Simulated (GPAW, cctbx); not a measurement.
## NbCd3: what bonding does to one electron reflection, worked out

NbCd3, Pm-3m (no. 221), a = 4.2986 Å, b = 4.2986 Å, c = 4.2986 Å, α = 90.00°, β = 90.00°, γ = 90.00°.

```csv
atom,mult.,x,y,z
Cd1,3,0,1/2,1/2
Nb1,1,0,0,0
```

The structure was built from the Cu3Au structure type, with a starting volume within about 10 % of a database entry's, and then relaxed; it need not be the stable form.

A DFT run (GPAW, PBE, 450 eV, 6×6×6 k-points, Fermi–Dirac width 0.1 eV) gives the static X-ray structure factor of 111 as 148.077 e for the conventional cell; superposed free atoms give 148.597 e. **Problem.** Find the Fourier component V of the crystal potential and the two-beam extinction distance at 80 kV in both cases, then the holographic phase shift per nanometre.

## Step 1: Geometry

The cell volume is Ω = 79.43 Å³ and d(111) = 2.4818 Å, so g = 1/d = 0.4029 Å⁻¹.

## Step 2: The nuclei

Electrons feel nuclei as well as electrons, so the nuclear charges are summed with the same phases.

Phase sums Σ exp(2πi h·x), turned so that the total is real and positive: Cd +3.000, Nb +1.000. Then F_Z = 48 × (+3.000) + 41 × (+1.000) = 185.00 e. The electron term has the same sign for this reflection.

## Step 3: Mott–Bethe

Poisson's equation, term by term, gives V = (e/4πε₀)(F_Z − F)/(πΩg²), with e/4πε₀ = 14.3996 V Å.

The prefactor is 14.3996 × 2.4818²/(π × 79.43) = 0.35543 V per electron. Free atoms: (185.00 − 148.597) × 0.35543 = 12.939 V. Crystal: (185.00 − 148.077) × 0.35543 = 13.123 V. F changes by -0.35 % and V by +1.4 %: the same 0.52 e is measured against F_Z − F = 36.4 e in place of F = 148.6 e.

## Step 4: Extinction distance

In the two-beam case ξ = 1/(λU) with U = 2γm₀eV/h², that is ξ = 150.41 V Å²/(γλV).

At 80 kV, λ = 0.04176 Å and γ = 1.1566. Free atoms: ξ = 241 Å. Crystal: ξ = 237 Å. The thickness fringes go as sin²(πt/ξ), so the two patterns slip by a quarter of a period when t|1/ξ₁ − 1/ξ₀| = 1/4, at t ≈ 421 nm. Thermal motion, absorption and many-beam coupling, left out here, change a real pattern.

## Step 5: Phase shift

A slab run (normal [001], unrelaxed) gives a mean inner potential of 21.26 V; free atoms give 22.54 V. The phase shift is φ = C_E V₀ t, with C_E = (2π/λE)(E + m₀c²)/(E + 2m₀c²).

C_E = 10.087 × 10⁻³ rad/(V nm). The shift is 0.2145 rad/nm in the crystal and 0.2274 rad/nm for free atoms. A sample 50 nm thick gives φ = 10.72 rad; read with the free-atom value it would seem 47.2 nm thick.

## Step 6: Answer

V(111) is 13.12 V against 12.94 V, and ξ is 237 against 241 Å. The phase shift is 0.214 rad/nm, and free atoms would misjudge a thickness by -6 %. Limits: static atoms, two beams.

Wall times in the study that this comes from, which may hold more runs than are used here (NbCd3), on shared hosts:

| program | run | level | atoms | k-mesh | cutoff | hardware | wall time |
| --- | --- | --- | --- | --- | --- | --- | --- |
| GPAW | relaxation | PBE | 4 | 5×5×5 | 570 eV | 4 MPI ranks of Arm Neoverse N1 | 34 s |
| GPAW | SCF and density | PBE | 4 | 6×6×6 | 450 eV | 4 MPI ranks of Arm Neoverse N1 | 29 s |
| cctbx | structure factors | – | – | – | – | 1 thread of Arm Neoverse N1 | 0.58 s |
| GPAW | slab of the crystal | PBE | – | 4×4×1 | 450 eV | 4 MPI ranks of Arm Neoverse N1 | 2.3 min |

Each time is that of one step. Some steps read the files of earlier runs, which need not all be listed here.

[Outputs are excerpts: Python notices, other lines and further rows are left out; steps that failed or that the build refused (PBEsol, TPSS) are not shown.]

[Logs are printed without paths, hosts, clocks, repeated set-up lines and the standing remarks that a program may print on its own settings, such as how far it seeks lower states.]
